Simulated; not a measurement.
Computed results, one entry a study.

```
! title: Stack of 2H-MoS2 under Ta2NO2 MXene, unshifted in a perpendicular field
! method: plane-wave DFT, PBEsol-D3(BJ), built-in PAW (and 2 further levels or steps)
! program: unnamed code
! settings of one run: cutoff 420 eV, 18×18×1 k-mesh, smearing width 0.02585 eV, 2 layers, stack of 2H-MoS2 under Ta2NO2 MXene, unshifted
! cost: 11 runs, 20 min in all on 4 threads of Arm Neoverse V1, shared host (the runs of this entry)
! notes: The program’s warnings: xc potential rough in thin density. There is no gap over 0.03 eV, with or without the field. The first relaxation ran with spin and lost its moment, and the later runs have none; other magnetic states were not tried. Spin-orbit coupling is left out, which matters for the bands of elements this heavy. The MXene’s terminations sit over the metal atoms of its far layer; the site over carbon or nitrogen, which some compounds prefer, was not run.
! gap without field: none
! work function, upper face: 5.31 eV
! step between the vacuum levels: -0.124 eV
! equivalent conductor thickness, atoms held: 10.9 Å
! equivalent conductor thickness, atoms relaxed: 11.1 Å
CELL_PARAMETERS angstrom
3.09537 0.00000 0.00000
-1.54768 2.68067 0.00000
0.00000 0.00000 28.70406
ATOMIC_POSITIONS crystal
S 0.33333 0.66667 0.31354
Mo 0.00000 0.00000 0.36828
S 0.33333 0.66667 0.42292
O 0.33333 0.66667 0.52900
Ta 0.66667 0.33333 0.56645
N 0.00000 0.00000 0.60763
Ta 0.33333 0.66667 0.64881
O 0.66667 0.33333 0.68646
```

[Logs are printed without paths, hosts, clocks, repeated set-up lines and the standing remarks that a program may print on its own settings, such as how far it seeks lower states.]

[Hosts, paths, dates, database ids (printed as entryN), source tags and the programs' standing remarks are cut or masked in the printed files.]

[Maps of the electrostatic potential energy from the program leave out the sawtooth potential of an applied field or a dipole correction, so their vacuum need not be flat; planar profiles and work functions include it.]
